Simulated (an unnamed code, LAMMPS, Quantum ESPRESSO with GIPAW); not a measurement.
# NMR parameters of a model of germanate glass, Ge8Ba3O19, part 3 of 3

LAMMPS, the unnamed code and Quantum ESPRESSO with GIPAW; PBE.

So far. Step 3 (Electric field gradients): The largest coupling is 114.5 MHz, on Ba10 (Ba[9]).

### Step 5. Magnetic response

Level of this step: DFT, PBE, plane-wave PAW (pslibrary 1.0.0 recipes), scalar-relativistic, GIPAW shieldings (Quantum ESPRESSO with GIPAW).

A weak, long-wave magnetic field induces currents, and the field that they make at each nucleus is its shielding.

nmr.in reads:

```
&inputgipaw
  job = 'nmr'
  prefix = 'x'
  tmp_dir = './tmp/'
  restart_mode = 'from_scratch'
  verbosity = 'low'
  q_gipaw = 0.01
  spline_ps = .true.
  conv_threshold = 1.0d-12
  use_nmr_macroscopic_shape = .false.
  pawproj(1) = .true.
  pawproj(2) = .true.
  pawproj(3) = .true.
/
```

Run with:

```sh
> mpirun -np 4 gipaw.x -in nmr.in > nmr.out
```

Log:

```text
[banner, memory and clock lines left out]
[a note of our patched build left out]

     Parallelizing q-star over 1 images

     IMPORTANT: XC functional enforced from input :
     Exchange-correlation= PBE
                           (   1   4   3   4   0   0   0)
     Any further DFT definition will be discarded
     Please, verify this is what you really want

     In Ba.pbe-spn-kjpaw_psl.1.0.0-gipaw.UPF the largest augmentation function (projectors 4 and 5, L = 2) is 15.9 times
     as large as its charge; the limit is 4.5
     Functions over the limit replaced by smooth ones with the moment of the charge, as in the saved run: 4

     Check: negative core charge=   -0.000003
[...]
projs nearly linearly dependent: l=0  n1,n2= 1, 2  s=  0.99046270
[...]
alpha_pv=     50.4486 eV

     spline_ps is .false., expect some extrapolation errors

     q-space interpolation up to    60.00 Rydberg

     GIPAW job: nmr
     NMR macroscopic correction: no
[...]
Computing the magnetic susceptibility     isolve=0    ethr=  0.1000E-11
     Starting from scratch
     k-point #    1 of     1      pool #  1

     End of magnetic susceptibility calculation

     f-sum rule (1st term):
          -193.6507          0.1612          0.4252
             0.1573       -193.8554          0.4193
             0.4029          0.4141       -193.5683

     f-sum rule (2nd term):
            -2.2199          0.0021         -0.0010
             0.0021         -2.2389         -0.0005
            -0.0007         -0.0008         -2.2284

     f-sum rule (should be  -196.1192):
          -195.8707          0.1633          0.4241
             0.1594       -196.0943          0.4188
             0.4022          0.4133       -195.7967

[... susceptibilities left out ...]
     Contributions to the NMR chemical shifts: -------------------------------

     Macroscopic shape contribution in ppm:                    0.00
             0.0000          0.0000          0.0000
             0.0000          0.0000          0.0000
             0.0000          0.0000          0.0000

     Core contribution in ppm:

     Atom  1  Ge  pos: (  0.495567  0.183231  0.336845)  core sigma:        2451.73
     Atom  2  Ge  pos: (  0.228518  0.222942  0.097161)  core sigma:        2451.73
     Atom  3  Ge  pos: (  0.818055  0.730727  0.530038)  core sigma:        2451.73
     Atom  4  Ge  pos: (  0.672260  0.388825  0.712186)  core sigma:        2451.73
     Atom  5  Ge  pos: (  0.529461  0.825219  0.273532)  core sigma:        2451.73
     Atom  6  Ge  pos: (  0.397906  0.582822 -0.001192)  core sigma:        2451.73
     Atom  7  Ge  pos: (  0.946023  0.088095  0.684760)  core sigma:        2451.73
     Atom  8  Ge  pos: (  0.911191  0.248742  0.277174)  core sigma:        2451.73
     Atom  9  Ba  pos: ( -0.029182  0.785418  0.118539)  core sigma:        6129.78
     Atom 10  Ba  pos: (  0.206720  0.538510  0.517048)  core sigma:        6129.78
     Atom 11  Ba  pos: (  0.461367  0.991682  0.766360)  core sigma:        6129.78
     Atom 12  O   pos: (  0.308546  0.707461  0.782693)  core sigma:         271.07
     Atom 13  O   pos: (  0.789492  0.911750  0.670110)  core sigma:         271.07
     Atom 14  O   pos: (  0.791819  0.214320  0.796021)  core sigma:         271.07
     Atom 15  O   pos: ( -0.001672  0.808803  0.449884)  core sigma:         271.07
     Atom 16  O   pos: ( -0.017317  0.239263  0.529095)  core sigma:         271.07
[...]
Atom 30  O   pos: (  0.831522  0.549412  0.671587)  core sigma:         271.07

     Bare contribution in ppm:

     Atom  1  Ge  pos: (  0.495567  0.183231  0.336845)  bare sigma:          25.83
[...]
Atom  2  Ge  pos: (  0.228518  0.222942  0.097161)  bare sigma:          25.22
[...]
Atom  3  Ge  pos: (  0.818055  0.730727  0.530038)  bare sigma:          26.49
[...]
Atom  6  Ge  pos: (  0.397906  0.582822 -0.001192)  Total sigma:        1322.62
[...]
Ge      6    anisotropy:    156.51    eta:    0.2898
[...]
Atom  7  Ge  pos: (  0.946023  0.088095  0.684760)  Total sigma:        1346.14
[...]
Ge      7    anisotropy:    149.93    eta:    0.5282
[...]
Atom  8  Ge  pos: (  0.911191  0.248742  0.277174)  Total sigma:        1403.81
[...]
Ge      8    anisotropy:    314.35    eta:    0.4559
[...]
Atom  9  Ba  pos: ( -0.029182  0.785418  0.118539)  Total sigma:        5390.54
[...]
Ba      9    anisotropy:   -267.99    eta:    0.3211
[...]
Atom 10  Ba  pos: (  0.206720  0.538510  0.517048)  Total sigma:        5206.60
[...]
Ba     10    anisotropy:    264.88    eta:    0.3068
[...]
Atom 11  Ba  pos: (  0.461367  0.991682  0.766360)  Total sigma:        5157.34
[...]
Ba     11    anisotropy:   -364.40    eta:    0.8444
[...]
Atom 12  O   pos: (  0.308546  0.707461  0.782693)  Total sigma:          47.75
[...]
O      12    anisotropy:   -117.91    eta:    0.6492
[...]
Atom 13  O   pos: (  0.789492  0.911750  0.670110)  Total sigma:         109.33
[...]
O      13    anisotropy:    -77.54    eta:    0.2286
[...]
Atom 14  O   pos: (  0.791819  0.214320  0.796021)  Total sigma:         106.84
[...]
O      14    anisotropy:    -81.49    eta:    0.6719
[...]
Atom 15  O   pos: ( -0.001672  0.808803  0.449884)  Total sigma:          59.49
[...]
O      15    anisotropy:   -133.81    eta:    0.7995
[...]
Atom 16  O   pos: ( -0.017317  0.239263  0.529095)  Total sigma:         147.08
[...]
O      16    anisotropy:     76.58    eta:    0.9799
[...]
Atom 17  O   pos: (  0.970590  0.454965  0.244765)  Total sigma:         115.77
[...]
O      17    anisotropy:   -124.42    eta:    0.4360
[...]
Atom 18  O   pos: (  0.405005  0.082076  0.127701)  Total sigma:          13.57
[...]
O      18    anisotropy:    227.10    eta:    0.9526
[...]
Atom 19  O   pos: (  0.614477  0.693856  0.440933)  Total sigma:         141.99
[...]
O      19    anisotropy:     64.03    eta:    0.7224
[...]
Atom 20  O   pos: (  0.239340  0.422355 -0.018943)  Total sigma:         130.77
[...]
O      20    anisotropy:    -98.42    eta:    0.6948
[...]
Atom 21  O   pos: (  0.564996  0.464034  0.898051)  Total sigma:         138.77
[...]
O      21    anisotropy:     88.27    eta:    0.8200
[...]
Atom 22  O   pos: (  0.360908  0.684656  0.204124)  Total sigma:         141.59
[...]
O      22    anisotropy:     81.19    eta:    0.4402
[...]
Atom 23  O   pos: (  0.496238 -0.027589  0.432092)  Total sigma:          93.25
[...]
O      23    anisotropy:   -111.71    eta:    0.3407
[...]
Atom 24  O   pos: (  0.318775  0.320135  0.304511)  Total sigma:          16.05
[...]
O      24    anisotropy:   -195.38    eta:    0.8134
[...]
Atom 25  O   pos: (  0.695680  0.211999  0.241976)  Total sigma:         177.18
[...]
O      25    anisotropy:     91.12    eta:    0.5990
[...]
Atom 26  O   pos: (  0.030890  0.144231  0.185321)  Total sigma:         141.32
[...]
O      26    anisotropy:     98.83    eta:    0.8092
[...]
Atom 27  O   pos: (  0.662736  0.856411  0.104778)  Total sigma:          50.59
[...]
O      27    anisotropy:   -123.54    eta:    0.9916
[...]
Atom 28  O   pos: (  0.139925  0.089141  0.824034)  Total sigma:          82.82
[...]
O      28    anisotropy:     67.50    eta:    0.8887
[...]
Atom 29  O   pos: (  0.528000  0.302459  0.564153)  Total sigma:          90.28
[...]
O      29    anisotropy:     89.30    eta:    0.3757
[...]
Atom 30  O   pos: (  0.831522  0.549412  0.671587)  Total sigma:         136.85
[...]
O      30    anisotropy:    -88.27    eta:    0.7874
[...]
```

This build of gipaw.x prints that it isn't audited and that its numbers are no references by themselves.

The f-sum rule, a check on cutoff and mesh, is missed by at most 0.32 electrons on its diagonal, or 0.01 an atom. Its off-diagonal terms don't vanish on a single k-point.

A miss over 0.008 electrons an atom is taken as too large, so these shieldings are not used. Thin k sampling, cutoff and PAW data all enter the sum rule, and none was varied here.

### Step 6. Sites, surroundings and quadrupolar couplings

The field gradients don't hang on that run, so they can still be read by class. Neighbours count within bond cut-offs, each next neighbour once. C_Q is for 17O, 73Ge and 137Ba.

| atom | surroundings | further | mean bond (Å) | bridge angle (°) | C_Q (MHz) | η_Q |
| --- | --- | --- | --- | --- | --- | --- |
| Ge1 | Ge[5] | next 4 Ge (a shared edge) | 1.878 | 121 | 46.2 | 0.87 |
| Ge2 | Ge[5] | next 4 Ge (a shared edge) | 1.866 | 112 | -20.3 | 0.55 |
| Ge3 | Ge[4] | next 3 Ge | 1.783 | 126 | 50.4 | 0.11 |
| Ge4 | Ge[4] | next 4 Ge | 1.795 | 134 | 21.0 | 0.67 |
| Ge5 | Ge[4] | next 3 Ge | 1.792 | 117 | 41.7 | 0.47 |
| Ge6 | Ge[4] | next 3 Ge | 1.790 | 125 | 29.5 | 0.42 |
| Ge7 | Ge[4] | next 4 Ge | 1.784 | 131 | 31.7 | 0.84 |
| Ge8 | Ge[4] | next 3 Ge | 1.774 | 137 | -41.8 | 0.81 |
| Ba9 | Ba[7] | - | 2.951 | - | -41.1 | 0.85 |
| Ba10 | Ba[9] | - | 2.933 | - | -114.5 | 0.87 |
| Ba11 | Ba[8] | - | 2.838 | - | -66.1 | 0.52 |
| O12 | non-bridging Ge-O | near 2 Ba | 1.729 | - | -6.44 | 0.11 |
| O13 | bridging Ge-O-Ge | near 2 Ba | 1.817 | 127 | -6.91 | 0.58 |
| O14 | bridging Ge-O-Ge | near 1 Ba | 1.800 | 127 | -7.68 | 0.51 |
| O15 | non-bridging Ge-O | near 2 Ba | 1.710 | - | -7.59 | 0.28 |
| O16 | bridging Ge-O-Ge | near 1 Ba | 1.802 | 149 | -8.58 | 0.43 |
| O17 | non-bridging Ge-O | near 2 Ba | 1.715 | - | -7.02 | 0.05 |
| O18 | bridging Ge-O-Ge | near 1 Ba | 1.885 | 98 | -5.32 | 0.67 |
| O19 | bridging Ge-O-Ge | - | 1.795 | 122 | -6.50 | 0.95 |
| O20 | bridging Ge-O-Ge | near 1 Ba | 1.806 | 127 | -7.20 | 0.71 |
| O21 | bridging Ge-O-Ge | - | 1.803 | 134 | -8.82 | 0.45 |
| O22 | bridging Ge-O-Ge | near 2 Ba | 1.826 | 115 | -6.64 | 0.99 |
| O23 | bridging Ge-O-Ge | near 1 Ba | 1.824 | 115 | -7.00 | 0.84 |
| O24 | bridging Ge-O-Ge | near 1 Ba | 1.865 | 100 | -6.42 | 0.54 |
| O25 | bridging Ge-O-Ge | - | 1.757 | 146 | -8.97 | 0.34 |
| O26 | bridging Ge-O-Ge | near 1 Ba | 1.807 | 116 | 6.95 | 0.91 |
| O27 | non-bridging Ge-O | near 2 Ba | 1.717 | - | -7.17 | 0.19 |
| O28 | bridging Ge-O-Ge | near 1 Ba | 1.846 | 120 | -7.20 | 0.78 |
| O29 | bridging Ge-O-Ge | near 2 Ba | 1.907 | 147 | -8.68 | 0.26 |
| O30 | bridging Ge-O-Ge | near 2 Ba | 1.818 | 128 | -7.50 | 0.60 |

### Step 7. What came out

```json
{
 "non-bridging anions per network cation": "0.50",
 "17O, non-bridging Ge-O": "4 atoms, mean P_Q 7.09 MHz",
 "17O, bridging Ge-O-Ge": "15 atoms, mean P_Q 7.86 MHz",
 "73Ge, Ge with 4 neighbours": "6 atoms, mean P_Q 38.01 MHz",
 "73Ge, Ge with 5 neighbours": "2 atoms, mean P_Q 36.49 MHz",
 "137Ba, Ba with 8 neighbours": "1 atom, mean P_Q 69.07 MHz",
 "137Ba, Ba with 9 neighbours": "1 atom, mean P_Q 128.14 MHz",
 "137Ba, Ba with 7 neighbours": "1 atom, mean P_Q 45.78 MHz"
}
```

**Reading.** The shieldings were not obtained, since the f-sum rule is missed by 0.32 electrons; the structure and its quadrupolar couplings stand. Non-bridging oxygens have smaller couplings than bridging ones (mean P_Q 7.1 against 7.9 MHz). The cell grew by 2.3 % in volume. A cell this small, quenched at 100 K/ps, samples local units but gives no reliable shares of them. Strain and the lack of motion tend to raise the couplings of tetrahedral and modifier sites above measured ones. In tests on four oxide crystals this set-up gave field gradients 4 to 9 % above those of a second PAW code at oxygen, and 6 % below at Al in corundum.

[Banner, clock, file and message-heading lines were taken out of the pw.x and gipaw.x logs.]

[Logs are printed without paths, hosts, clocks, repeated set-up lines and the standing remarks that a program may print on its own settings, such as how far it seeks lower states.]

[Hosts, paths, dates, database ids (printed as entryN), source tags and the programs' standing remarks are cut or masked in the printed files.]

[Where a shifted k mesh is named, it is that of the shielding runs; field gradients and relaxations by the unnamed code can have run on the unshifted mesh.]

[This study's Quantum ESPRESSO runs used a patched development version (8.0dev).]
